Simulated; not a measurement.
## linear Na chain: one chain at several levels of theory

Aim: how far do the period, the moment and the conductance of the linear Na chain depend on the functional, the datasets and spin-orbit coupling, and at what cost?

Program: an electronic-structure code. Level of theory: DFT PBE, plane waves, PAW; relaxation of a chain's period, in the first sound run; inputs show where later runs differ. Results are calculated unless marked as measured.

## (1) Set-up

The cell holds 1 atom: 1 Na. Its edges and angles: a = 7.500 Å, b = 7.500 Å, c = 3.088 Å, α = 90.0°, β = 90.0°, γ = 90.0°. Vacuum lies along a and b. The structure's axis is c.

## (2) The relaxed wire, level PBE, cutoff 420 eV

Band widths follow the bond lengths, so the chain is relaxed first. The atoms and the third cell vector are free; the box across stays fixed as vacuum. Moments are seeded so that a magnetic state can form if it lies lower. A Fermi-Dirac smearing is set since the result may be a metal. The pressure printed is a third of the stress's trace over the whole box, vacuum included; only the stress along the axis is relaxed.

input.yaml reads:

```yaml
crystal:
  lattice:
    - [7.5, 0.0, 0.0]
    - [0.0, 7.5, 0.0]
    - [0.0, 0.0, 3.0876]
  atoms:
    - { symbol: Na, position: [0.5, 0.5, 0.0], spin: 0.5 }
magnetization:
  spin_polarized: true
kpoints:
  mp_grid: { grid: [1, 1, 26] }
scf:
  occupations: { method: fermi_dirac, width: 0.05 }
hamiltonian:
  xc: pbe
relax:
  cell: { fix: [a, b, alpha, beta, gamma] }
  max_steps: 60
```

Command:

```bash
> dft run input.yaml --threads 4 --pin off --max-ram 8192MiB --backend cpu --events-out ev --progress --plain --runs-dir out
```

Numbers of over 12 decimals in the logs are rounded to 6 here.

The log of the run:

```text
Engine: dft, x86_64-unknown-linux-gnu
Pseudopotentials: kind: paw
Pseudopotential: Na, paw, valence charge 9, recommended cutoff 420 eV (normal), Na.paw
Functional definition: PBE
  parameter kappa = 0.804
  parameter beta = 0.066725
  exchange = pbe_x(kappa = kappa, mu = beta*pi^2/3)
  correlation = pbe_c(beta = beta)
Crystal: 1 atoms, lattice volume = 173.678 Å³
Basis set: ecut = 420 eV, 3395 PW (Γ), exchange–correlation on 108×108×48 points (8 copies of the dense FFT grid, shifted against one another)
Bands: 9, of which v1, the nominal top of the filled ones, is band 5 counted from 1 (4 counted from 0)
Symmetry: 16 space group operations
Space group: P4/mmm (ITA 123), of the structure as read, at distance tolerance 5.6e-5 Å
Magnetic group: BNS 123.339 (UNI 999), of the structure as read, at distance tolerance 5.6e-5 Å
k-points: 14 of 26
Non-local potential: Na, projectors of the file, l = 0: 3, l = 1: 2, l = 2: 1
PAW form: soft (Blöchl's): semilocal exchange-correlation on the pseudo side does not see the compensation charge
PAW one-centre angular grid: Na, 110 points (default); XC on 64 Gauss nodes
Initial density: superposition of atomic densities (neutral atoms: chi_scale 0, normalization atom)
Starting moments: Σ|m| = 0.5 μB on 1 of 1 site
Initial wavefunctions: pseudopotential atomic-orbital guess
Functional: x = pbe(κ = 0.804, μ = 0.219515), c = pbe(β = 0.066725)
iter 1 solved again at ethr=1.01e-4 eV; its pass at ethr=3.10e-3 eV (dr2=9.09e-3 eV) is discarded
SCF iter   1: F=—  HF=-1485.818324 eV  |F-HF|=—  |Δ(HF+E_count)|=         —  Δρ=1.68e-2 (↑1.68e-2 ↓1.58e-2)  dr2=9.38e-3  dr2_m=4.23e-1  M=0.015 μB ∫|m|=0.032 μB  β_m=0.30  ethr=1.01e-4  ⟨swp⟩=1.1  Hψ=2021  notcnv=0
preconditioner: auto → none  [insulator: Δε(μ)=0.205 eV  Ē_g=4.126 eV  σ=0.050 eV  W_gap=0.77  n_scr=8 (ndim 8)  ℏωp=2.8 eV  f_vac=0.529  D(μ)=0.36/eV (n_scr^D=0)  ε∞_Penn≈1.5]
SCF iter   2: F=—  HF=-1485.868449 eV  |F-HF|=—  |Δ(HF+E_count)|=   5.01e-2  Δρ=1.18e-2 (↑1.18e-2 ↓1.14e-2)  dr2=4.63e-3  dr2_m=2.14e-1  M=0.011 μB ∫|m|=0.023 μB  β_m=0.30  ethr=1.01e-4  ⟨swp⟩=2.5  Hψ=379  notcnv=0
SCF iter   3: F=—  HF=-1485.895740 eV  |F-HF|=—  |Δ(HF+E_count)|=   2.73e-2  Δρ=8.40e-3 (↑8.12e-3 ↓8.40e-3)  dr2=1.22e-4  dr2_m=1.09e-1  M=0.007 μB ∫|m|=0.017 μB  β_m=0.30  ethr=5.15e-5  ⟨swp⟩=2.0  Hψ=433  notcnv=0
SCF iter   4: F=—  HF=-1485.907960 eV  |F-HF|=—  |Δ(HF+E_count)|=   1.22e-2  Δρ=5.91e-3 (↑5.87e-3 ↓5.91e-3)  dr2=7.17e-6  dr2_m=5.52e-2  M=0.005 μB ∫|m|=0.012 μB  β_m=0.30  ethr=1.36e-6  ⟨swp⟩=2.0  Hψ=366  notcnv=0
SCF iter   5: F=—  HF=-1485.914122 eV  |F-HF|=—  |Δ(HF+E_count)|=   6.16e-3  Δρ=4.20e-3 (↑4.20e-3 ↓4.19e-3)  dr2=1.98e-6  dr2_m=2.80e-2  M=0.004 μB ∫|m|=0.009 μB  β_m=0.30  ethr=7.96e-8  ⟨swp⟩=2.0  Hψ=381  notcnv=0
SCF iter   6: F=—  HF=-1485.917242 eV  |F-HF|=—  |Δ(HF+E_count)|=   3.12e-3  Δρ=2.99e-3 (↑2.99e-3 ↓2.99e-3)  dr2=1.74e-8  dr2_m=1.43e-2  M=0.003 μB ∫|m|=0.007 μB  β_m=0.30  ethr=2.20e-8  ⟨swp⟩=2.2  Hψ=386  notcnv=0
Mixer restart at iter 6: flushing history
spin-set hold released at iteration 6 (site moments contracting): the magnetisation degrees of freedom join the quasi-Newton model from the next iteration; the mixer history was flushed
SCF iter   7: F=—  HF=-1485.918821 eV  |F-HF|=—  |Δ(HF+E_count)|=   1.58e-3  Δρ=2.14e-3 (↑2.14e-3 ↓2.14e-3)  dr2=7.90e-9  dr2_m=7.26e-3  M=0.002 μB ∫|m|=0.005 μB  β_m=0.65  ethr=1.93e-10  ⟨swp⟩=3.0  Hψ=507  notcnv=0
SCF iter   8: F=—  HF=-1485.920456 eV  |F-HF|=—  |Δ(HF+E_count)|=   1.63e-3  Δρ=2.37e-5 (↑2.37e-5 ↓2.34e-5)  dr2=2.80e-9  dr2_m=8.82e-7  M=0.000 μB ∫|m|=0.000 μB  β_m=0.82  ethr=8.77e-11  ⟨swp⟩=4.7  Hψ=636  notcnv=0
SCF iter   9: F=—  HF=-1485.920457 eV  |F-HF|=—  |Δ(HF+E_count)|=   9.65e-7  Δρ=5.74e-6 (↑5.32e-6 ↓5.74e-6)  dr2=6.57e-10  dr2_m=4.84e-8  M=0.000 μB ∫|m|=0.000 μB  β_m=0.91  ethr=3.12e-11  ⟨swp⟩=3.6  Hψ=636  notcnv=0
SCF iter  10: F=—  HF=-1485.920457 eV  |F-HF|=—  |Δ(HF+E_count)|=   1.40e-7  Δρ=7.38e-7 (↑7.38e-7 ↓6.18e-7)  dr2=1.12e-9  dr2_m=1.64e-10  M=0.000 μB ∫|m|=0.000 μB  β_m=0.77  ethr=7.30e-12  ⟨swp⟩=3.5  Hψ=632  notcnv=0
SCF iter  11: F=—  HF=-1485.920457 eV  |F-HF|=—  |Δ(HF+E_count)|=  4.65e-10  Δρ=2.40e-7 (↑2.31e-7 ↓2.40e-7)  dr2=4.01e-12  dr2_m=8.63e-11  M=0.000 μB ∫|m|=0.000 μB  β_m=0.88  ethr=7.30e-12  ⟨swp⟩=3.0  Hψ=591  notcnv=0
SCF iter  12: F=-1485.920457 eV  HF=-1485.920457 eV  |F-HF|=2.27e-11  |Δ(HF+E_count)|=   1.72e-9  Δρ=2.16e-8 (↑2.07e-8 ↓2.16e-8)  dr2=8.76e-15  dr2_m=7.07e-13  M=0.000 μB ∫|m|=0.000 μB  ethr=1.00e-12  ⟨swp⟩=2.5  Hψ=506  notcnv=0
WARN: the starting moments were not kept: the SCF closed with an absolute magnetisation of 1.1e-6 μB, where they sum to 0.5 μB in size (1 site). That is at most 0.1 of that sum. Measured as dr2_m measures the in/out step, that magnetisation stands 1.2e-13 eV from none, at or under the dr2_threshold of 1.0e-7 eV: it is no larger than a step whose dr2_m would equal this threshold. The system may hold no moment; this SC [...]
SCF 1 converged in 12 iterations: F = -1485.920457 eV  dr2 = 8.76e-15
  greatest PAW one-centre occupation: 0.999 electrons in one spin orbital (limit 2), on the Na atom at site 0 (counted from 0), in its partial waves of l = 0
relax step   1: F+E_penalty+E_count = -1485.92045711 eV  Δ(F+E_penalty+E_count) = +0.000e0 eV  max|allowed force component| = 0.000e0 eV/Å  Δτ_max = 0.0000 Å  P = -0.059 GPa  Ω = 173.678 Å³  fix = [a, b, alpha, beta, gamma]  reactions: a -0.377, b -0.377 GPa  (12 SCF iters, dr2 threshold 1.00e-7 eV, accepted)
Crystal: 1 atoms, lattice volume = 175.344 Å³
Basis set: ecut = 420 eV, 3435 PW (Γ), exchange–correlation on 108×108×48 points (8 copies of the dense FFT grid, shifted against one another)
Initial density: handed on by an earlier stage of this run
Starting moments: Σ|m| = 0.5 μB on 1 of 1 site; this step starts from the density that it was given
Initial wavefunctions: those handed on with the density
iter 1 solved again at ethr=8.76e-8 eV; its pass at ethr=3.10e-3 eV (dr2=7.88e-6 eV) is discarded
SCF iter   1: F=—  HF=-1485.926026 eV  |F-HF|=—  |Δ(HF+E_count)|=         —  Δρ=1.51e-4 (↑1.51e-4 ↓1.38e-4)  dr2=5.59e-6  dr2_m=3.31e-5  M=-0.000 μB ∫|m|=0.001 μB  β_m=0.30  ethr=8.76e-8  ⟨swp⟩=3.2  Hψ=2247  notcnv=0
preconditioner: auto → none  [insulator: Δε(μ)=0.297 eV  Ē_g=4.081 eV  σ=0.050 eV  W_gap=0.90  n_scr=8 (ndim 8)  ℏωp=2.8 eV  f_vac=0.553  D(μ)=0.28/eV (n_scr^D=0)  ε∞_Penn≈1.5]
[...]
preconditioner: auto → none  [insulator: Δε(μ)=0.256 eV  Ē_g=3.830 eV  σ=0.050 eV  W_gap=0.86  n_scr=8 (ndim 8)  ℏωp=2.7 eV  f_vac=0.540  D(μ)=0.41/eV (n_scr^D=0)  ε∞_Penn≈1.5]
SCF iter   2: F=—  HF=-1485.939564 eV  |F-HF|=—  |Δ(HF+E_count)|=   9.26e-4  Δρ=7.61e-5 (↑7.61e-5 ↓7.61e-5)  dr2=1.10e-5  dr2_m=7.19e-13  M=-0.000 μB ∫|m|=0.000 μB  β_m=0.34  ethr=2.02e-6  ⟨swp⟩=1.9  Hψ=358  notcnv=0
SCF iter   3: F=—  HF=-1485.942368 eV  |F-HF|=—  |Δ(HF+E_count)|=   2.80e-3  Δρ=4.71e-5 (↑4.71e-5 ↓4.71e-5)  dr2=1.10e-5  dr2_m=3.80e-13  M=-0.000 μB ∫|m|=0.000 μB  β_m=0.49  ethr=1.22e-7  ⟨swp⟩=2.4  Hψ=372  notcnv=0
SCF iter   4: F=—  HF=-1485.945036 eV  |F-HF|=—  |Δ(HF+E_count)|=   2.67e-3  Δρ=2.67e-5 (↑2.67e-5 ↓2.66e-5)  dr2=1.48e-5  dr2_m=1.51e-13  M=-0.000 μB ∫|m|=0.000 μB  β_m=0.75  ethr=1.22e-7  ⟨swp⟩=2.3  Hψ=368  notcnv=0
SCF iter   5: F=—  HF=-1485.946834 eV  |F-HF|=—  |Δ(HF+E_count)|=   1.80e-3  Δρ=1.03e-5 (↑1.03e-5 ↓1.03e-5)  dr2=5.86e-6  dr2_m=4.12e-14  M=-0.000 μB ∫|m|=0.000 μB  β_m=0.87  ethr=1.22e-7  ⟨swp⟩=2.1  Hψ=364  notcnv=0
SCF iter   6: F=—  HF=-1485.947088 eV  |F-HF|=—  |Δ(HF+E_count)|=   2.54e-4  Δρ=4.49e-6 (↑4.49e-6 ↓4.49e-6)  dr2=1.44e-6  dr2_m=5.92e-15  M=-0.000 μB ∫|m|=0.000 μB  β_m=0.82  ethr=6.51e-8  ⟨swp⟩=1.9  Hψ=332  notcnv=0
SCF iter   7: F=—  HF=-1485.947092 eV  |F-HF|=—  |Δ(HF+E_count)|=   4.57e-6  Δρ=2.52e-6 (↑2.52e-6 ↓2.52e-6)  dr2=4.35e-7  dr2_m=3.64e-15  M=-0.000 μB ∫|m|=0.000 μB  β_m=0.91  ethr=1.60e-8  ⟨swp⟩=1.6  Hψ=270  notcnv=0
SCF iter   8: F=—  HF=-1485.947093 eV  |F-HF|=—  |Δ(HF+E_count)|=   7.51e-7  Δρ=9.20e-7 (↑9.20e-7 ↓9.19e-7)  dr2=4.26e-8  dr2_m=4.21e-16  M=-0.000 μB ∫|m|=0.000 μB  β_m=0.95  ethr=4.83e-9  ⟨swp⟩=1.6  Hψ=270  notcnv=0
SCF iter   9: F=—  HF=-1485.947093 eV  |F-HF|=—  |Δ(HF+E_count)|=   1.32e-7  Δρ=2.81e-7 (↑2.80e-7 ↓2.81e-7)  dr2=5.84e-9  dr2_m=5.63e-15  M=0.000 μB ∫|m|=0.000 μB  β_m=0.98  ethr=4.74e-10  ⟨swp⟩=1.7  Hψ=271  notcnv=0
SCF iter  10: F=—  HF=-1485.947093 eV  |F-HF|=—  |Δ(HF+E_count)|=   2.84e-8  Δρ=1.68e-7 (↑1.68e-7 ↓1.68e-7)  dr2=2.05e-9  dr2_m=3.72e-15  M=-0.000 μB ∫|m|=0.000 μB  β_m=0.99  ethr=6.49e-11  ⟨swp⟩=1.6  Hψ=270  notcnv=0
SCF iter  11: F=—  HF=-1485.947093 eV  |F-HF|=—  |Δ(HF+E_count)|=   2.91e-9  Δρ=1.37e-8 (↑1.37e-8 ↓1.37e-8)  dr2=1.57e-11  dr2_m=1.59e-17  M=-0.000 μB ∫|m|=0.000 μB  β_m=0.93  ethr=2.27e-11  ⟨swp⟩=1.6  Hψ=270  notcnv=0
SCF iter  12: F=—  HF=-1485.947181 eV  |F-HF|=—  |Δ(HF+E_count)|=   8.81e-5  Δρ=3.36e-7 (↑3.36e-7 ↓3.36e-7)  dr2=3.70e-9  dr2_m=9.58e-19  M=-0.000 μB ∫|m|=0.000 μB  β_m=0.93  ethr=1.00e-12  ⟨swp⟩=6.8  Hψ=917  notcnv=0
SCF iter  13: F=—  HF=-1485.947181 eV  |F-HF|=—  |Δ(HF+E_count)|=  7.96e-10  Δρ=3.34e-7 (↑3.34e-7 ↓3.34e-7)  dr2=3.69e-9  dr2_m=1.70e-18  M=-0.000 μB ∫|m|=0.000 μB  β_m=0.60  ethr=1.00e-12  ⟨swp⟩=1.5  Hψ=266  notcnv=0
SCF iter  14: F=—  HF=-1485.947181 eV  |F-HF|=—  |Δ(HF+E_count)|=   4.47e-9  Δρ=3.28e-7 (↑3.28e-7 ↓3.28e-7)  dr2=3.57e-9  dr2_m=9.21e-17  M=-0.000 μB ∫|m|=0.000 μB  β_m=0.39  ethr=1.00e-12  ⟨swp⟩=1.6  Hψ=270  notcnv=0
SCF iter  15: F=—  HF=-1485.947181 eV  |F-HF|=—  |Δ(HF+E_count)|=   5.61e-9  Δρ=3.37e-7 (↑3.37e-7 ↓3.37e-7)  dr2=3.78e-9  dr2_m=6.23e-17  M=-0.000 μB ∫|m|=0.000 μB  β_m=0.20  ethr=1.00e-12  ⟨swp⟩=1.6  Hψ=270  notcnv=0
SCF iter  16: F=—  HF=-1485.947181 eV  |F-HF|=—  |Δ(HF+E_count)|=   5.79e-8  Δρ=2.15e-7 (↑2.15e-7 ↓2.15e-7)  dr2=1.53e-9  dr2_m=3.63e-15  M=0.000 μB ∫|m|=0.000 μB  β_m=0.23  ethr=1.00e-12  ⟨swp⟩=2.3  Hψ=288  notcnv=0
SCF iter  17: F=—  HF=-1485.947181 eV  |F-HF|=—  |Δ(HF+E_count)|=   1.27e-8  Δρ=1.75e-7 (↑1.75e-7 ↓1.75e-7)  dr2=1.00e-9  dr2_m=4.58e-15  M=0.000 μB ∫|m|=0.000 μB  β_m=0.34  ethr=1.00e-12  ⟨swp⟩=1.9  Hψ=276  notcnv=0
SCF iter  18: F=—  HF=-1485.947181 eV  |F-HF|=—  |Δ(HF+E_count)|=   1.82e-8  Δρ=9.66e-8 (↑9.66e-8 ↓9.64e-8)  dr2=2.99e-10  dr2_m=4.88e-15  M=0.000 μB ∫|m|=0.000 μB  β_m=0.67  ethr=1.00e-12  ⟨swp⟩=2.0  Hψ=280  notcnv=0
SCF iter  19: F=-1485.947181 eV  HF=-1485.947181 eV  |F-HF|=1.47e-10  |Δ(HF+E_count)|=   7.95e-9  Δρ=9.39e-9 (↑9.39e-9 ↓9.26e-9)  dr2=1.56e-12  dr2_m=1.28e-15  M=0.000 μB ∫|m|=0.000 μB  ethr=1.00e-12  ⟨swp⟩=3.4  Hψ=910  notcnv=0
the starting moments were not kept: the SCF closed with an absolute magnetisation of 1.8e-8 μB, where they sum to 0.5 μB in size (1 site). That is at most 0.1 of that sum. Measured as dr2_m measures the in/out step, that magnetisation stands 2.3e-17 eV from none, at or under the dr2_threshold of 1.0e-11 eV: it is no larger than a step whose dr2_m would equal this threshold.
The SCF converged. Along the directions that its mixing steps explored, a Ritz value of the dielectric operator 1 − χ₀K read negative at each of the last 4 readings (its real part and the size of its imaginary part sum to between -16 and -0.067).
SCF 6 converged in 19 iterations: F = -1485.947181 eV  dr2 = 1.56e-12
relax step   6: F+E_penalty+E_count = -1485.94718147 eV  Δ(F+E_penalty+E_count) = -2.376e-4 eV  max|allowed force component| = 0.000e0 eV/Å  Δτ_max = 0.0000 Å  P = -0.236 GPa  Ω = 189.541 Å³  fix = [a, b, alpha, beta, gamma]  reactions: a -0.359, b -0.359 GPa  stress off target by 1.18e-2 GPa on what of the cell is left free  SCF on the basis re-selected at this cell (its energy is not comparable with the rows above)  (19 SCF iters)
basis re-selected at this cell: Δ(F+E_penalty+E_count) = -2.376e-4 eV, ΔP = +0.004 GPa vs the last step (what re-selecting the basis moved, of the pressure what is left beyond the Pulay correction that the steps carried, after the strain that the cell walked since its last selection, with what the two solves' SCF thresholds leave and, on support functions, any second-order correction that the steps lacked; it is no measure of the basis error at this ecutwfc). This SCF's stress stands 1.18e-2 GPa from its target on what of the cell is left free (relax.cell.stress_tol is 5.00e-2 GPa) and its largest allowed force component is 0.00e0 eV/Å (relax.f_tol is 1.00e-2 eV/Å): [rest of the remark cut]
SCF converged after 19 iterations
Magnetization: 0.0000 μB (4.5000 up, 4.5000 down)
Absolute magnetization: 0.0000 μB (∫|ρ↑−ρ↓|, with the PAW one-centre terms)
Spin contamination: 0.0000 ħ² per cell (⟨S²⟩ above its minimum at these occupations)
Per-site moments (μB) at R_I (Å): [(1.5060207050284098e-9, 1.389965)]
Free energy (F): -1485.947181 eV
Harris-Foulkes:  -1485.947181 eV  (|F-HF|=1.47e-10)
Internal energy: -1485.943128 eV  (E = F + TS)
E sigma→0 (E₀):  -1485.945155 eV
Entropy (-TS):   -0.004054 eV (-4.054 meV/atom)
Fermi energy:    -2.214250 eV
--- Per-component energies (eV) ---
  E_band       = -279.715643
  E_kinetic    = 119.350082
  E_local      = -1979.769391  (includes V_loc(G=0)·N_el)
  E_nonlocal   = 115.023983
  E_hartree    = 776.922704
  E_xc         = -37.435591
  E_vxc        = -48.057184  (∫ρ·V_xc dr)
  E_paw        = -263.225140  (= ΣΔE_a)
  E_vpaw       = -40.108540  (= ΣTr[D̂ρ^β])
  E_aug_tail   = -0.000032  (compensation charges beyond the density's cutoff)
  E_ewald      = -216.809743
  E_smearing   = -0.004054  (= −TS)
  E_closure    = -0.000000  (closes the sum)
  Σ components = -1485.947181   (vs F -1485.947181, Δ=0.00e0)
--- Forces (eV/Å), atoms counted from 1 ---
  atom   1  Na    -0.00000000    -0.00000000    -0.00000000
  max |Σ_I F_I| component: 3.79e-29 eV/Å
--- Stress (GPa, compression-positive) ---
       -0.359217       0.000000      -0.000000
        0.000000      -0.359217       0.000000
       -0.000000       0.000000       0.011793
  P = ⅓ Tr σ = -0.2355 GPa (-2.355 kbar)
--- Relaxed structure (5 steps of the walk, 5 accepted, 1 SCFs on fresh bases) ---
  F+E_penalty+E_count = -1485.94718147 eV   max|allowed force component| = 0.000e0 eV/Å   (the final SCF, on the basis selected at the relaxed cell)
  cell:  # Å, volume = 189.5407 Å³
    - [7.5, 0.0, 0.0]
    - [0.0, 7.5, 0.0]
    - [0.0, 0.0, 3.369613]
  atoms:
    - { symbol: Na, position: [0.5, 0.5, 0.0] }
```

It took 10 s on 4 threads of AMD EPYC 7R43, shared host; peak memory 0.43 GiB.

Relaxation path:

| step | energy less that of the first step (eV) | largest force component (eV/Å) | pressure (GPa) | volume (Å³) |
| --- | --- | --- | --- | --- |
| 1 | 0.0000 | 0.0000 | -0.06 | 173.68 |
| 2 | -0.0056 | 0.0000 | -0.08 | 175.34 |
| 3 | -0.0233 | 0.0000 | -0.18 | 183.81 |
| 4 | -0.0264 | 0.0000 | -0.23 | 188.57 |
| 5 | -0.0265 | 0.0000 | -0.24 | 189.54 |
| 6* | -0.0267 | 0.0000 | -0.24 | 189.54 |

Relaxation steps marked * repeat the geometry before them on a plane-wave basis chosen anew for their cell, so energy and pressure can jump there.

| cell as run | before | after | change |
| --- | --- | --- | --- |
| c (Å) | 3.088 | 3.370 | +9.1 % |

The relaxed structure:

```xyz
1
Lattice="7.5000 0.0000 0.0000 0.0000 7.5000 0.0000 0.0000 0.0000 3.3696" Properties=species:S:1:pos:R:3
Na    3.7500    3.7500    0.0000
```

This step gave:

```
energy at zero smearing    : -1485.9452 eV
cell length along the wire : 3.370 Å
```

The cell's length comes to 3.370 Å with no moment.

(Part 1 of 4 ends here.)

[Logs are printed without paths, hosts, clocks, repeated set-up lines and the standing remarks that a program may print on its own settings, such as how far it seeks lower states.]

[Hosts, paths, dates, database ids (printed as entryN), source tags and the programs' standing remarks are cut or masked in the printed files.]
